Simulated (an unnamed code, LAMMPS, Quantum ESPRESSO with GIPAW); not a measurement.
# What 23Na and 29Si NMR sees in a model fluorine-bearing aluminosilicate glass

The model is a fluorine-bearing aluminosilicate glass of 36 atoms, Si3Al6Na6F6O15, relaxed by DFT.

```
atom  surroundings                                 further  mean bond (Å)  bridge angle (°)
 Si1            Q3                          FO3; next 3 Al          1.620               144
 Si2            Q4                           O4; next 4 Al          1.634               145
 Si3            Q4  O4; next 5 Al (an anion bridges three)          1.636               140
Na10         Na[6]                                    F3O3          2.382                 -
Na11         Na[5]                                     F4O          2.382                 -
Na12         Na[6]                                    F4O2          2.439                 -
Na13         Na[4]                                     FO3          2.370                 -
Na14         Na[5]                                    F2O3          2.371                 -
Na15         Na[5]                                      O5          2.501                 -
```

**Question.** What NMR parameters does DFT with PBEsol give for these sites (GIPAW shieldings, PAW field gradients)?

σ_iso holds no macroscopic shape term. C_Q is for 23Na.

```
atom  σ_iso (ppm)  span (ppm)  C_Q (MHz)   η_Q
 Si1        407.8        80.5          -     -
 Si2        405.6        37.0          -     -
 Si3        403.6        66.4          -     -
Na10        529.5        24.2       2.26  0.46
Na11        550.0        18.5      -1.13  0.78
Na12        543.1        35.0      -4.38  0.53
Na13        544.8        28.9      -3.41  0.21
Na14        538.5        16.5       4.45  0.13
Na15        544.3        31.5       2.18  0.96
```

The 23Na classes overlap, and bond length explains only part of their spread (correlation with the shift (read from the shieldings) -0.22 over 6 atoms). The mean 29Si shift (read from the shieldings) (their first shells also differ in F and O) doesn't fall clearly at every step from Q3 to Q4 here (+3.1 ppm per bridge), as the usual order would have it. The shares of structural units belong to this one small cell, cooled at 50 K/ps, and are not those of a real glass; strain and the lack of motion tend to raise C_Q of tetrahedral and modifier sites. The response used a single k-point, (¼, ¼, ¼). In tests on three oxide cells of about 25 atoms that left errors of 1 to 3.5 ppm on Si and Al, under 1 ppm on B, Li and H and 5 to 12 ppm on O (r.m.s., against a shifted 2×2×2 mesh); other nuclei were not tested. Spans missed by up to 10 ppm on Si and Al and by tens of ppm on O, so none are given for anions.

Simulated data, not a measurement (program: the unnamed code and Quantum ESPRESSO with GIPAW).

Wall times in the study that this comes from, which may hold more runs than are used here (PBEsol, Na2Al2SiO5F2, 36 atoms), on shared hosts:

| program | run | k-mesh | cutoff | hardware | wall time |
| --- | --- | --- | --- | --- | --- |
| unnamed code | SCF and fields at the nuclei | 2×2×2 | 420 eV | 8 threads of Arm Neoverse N1 | 14 s |

Each time is that of one step. Some steps read the files of earlier runs, which need not all be listed here.

[Logs are printed without paths, hosts, clocks, repeated set-up lines and the standing remarks that a program may print on its own settings, such as how far it seeks lower states.]

[Hosts, paths, dates, database ids (printed as entryN), source tags and the programs' standing remarks are cut or masked in the printed files.]

[Where a shifted k mesh is named, it is that of the shielding runs; field gradients and relaxations by the unnamed code can have run on the unshifted mesh.]

[This study's Quantum ESPRESSO runs used a patched development version (8.0dev).]
